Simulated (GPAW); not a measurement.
## CO in line between two Ti chains: current against bias, fitted and tested on a withheld row

System: CO in line between two Ti chains, 16 Ti, 1 C and 1 O in the cell. Cell as run: a = 9.000, b = 9.000, c = 38.948 Å, angles 90.0, 90.0, 90.0°, 18 atoms. From the study “Geometry or basis: what sets the conductance of CO in line between two Ti chains”.

Method: GPAW LCAO, PAW setups; relaxation of the junction within the symmetry of its start, lead ends held; GPAW LCAO, PAW setups; Landauer transmission from Green's functions with principal layers (ASE), zero bias (GPAW 26.7.0). Settings shared by all rows: DZP basis, PBE, grid spacing 0.18 Å, smearing width 0.1 eV, energies (-2, 2, 0.025) eV, broadening 0.0001 eV, 1×1×2 SCF mesh, 10 k-points along the leads, period 11.5 Å, temperature 300 K. This run has no spin polarisation, although Ti can carry a moment. The leads kept an estimated spacing and the cell its length, so the junction may be under some tension or compression. The geometry comes from the orbital basis, which tends to overbind, and kept the symmetry of the start, so a structure of lower symmetry may lie lower. The run had no spin polarisation, so a magnetic state, which chains and small molecules with open shells often have, wasn't tested. The currents use the zero-bias T(E) throughout, which holds only while the bias is small against the distance to the nearest feature.

Current through one cell, from the zero-bias transmission. not self-consistent under bias; the bias window is split evenly.

The table, with one value held back:

```
bias (V)  current (μA)
     0.1           8.6
     0.2          17.3
     0.5          43.0
       1             ?
     1.5         106.7
       2         120.9
```

**Question.** Fit the rows given and predict the current at bias = 1 V.

**Law.** With a transmission fixed at zero bias and a window split evenly, the current is odd in the bias: the first term is the conductance and the next ones follow the change of the transmission across the window. In symbols, I = c1 V + c3 V³ + c5 V⁵, with current in μA.

**Fit.** Least squares on 5 rows gives c1 = 87.752, c3 = -8.1006 and c5 = 0.31869.

```csv
bias (V),computed,fit,computed − fit
0.1,8.6,8.77,-0.17
0.2,17.3,17.49,-0.19
0.5,43.0,42.87,0.13
1.5,106.7,106.71,-0.01
2,120.9,120.90,0.00
```

In this fit the linear term is a conductance of 1.13 G₀ (G₀ = 77.48 μS).

**Prediction.** At bias = 1 V the law predicts 79.97 μA. The computed value is 80.5 μA, 0.53 above the prediction (0.7 % of it). The row lies between fitted rows, so this is an interpolation. The miss is 4.2 times the rms residual of the fit, 0.13.

Cost of the run (GPAW, transmission, PBE, LCAO, Ti16CO, 18 atoms, k-mesh 1×1×2, basis dzp, transverse mesh 1×1): 6.9 min of wall time on 1 thread of Arm Neoverse V2, shared host.

[Logs are printed without paths, hosts, clocks, repeated set-up lines and the standing remarks that a program may print on its own settings, such as how far it seeks lower states.]

[Hosts, paths, dates, database ids (printed as entryN), source tags and the programs' standing remarks are cut or masked in the printed files.]
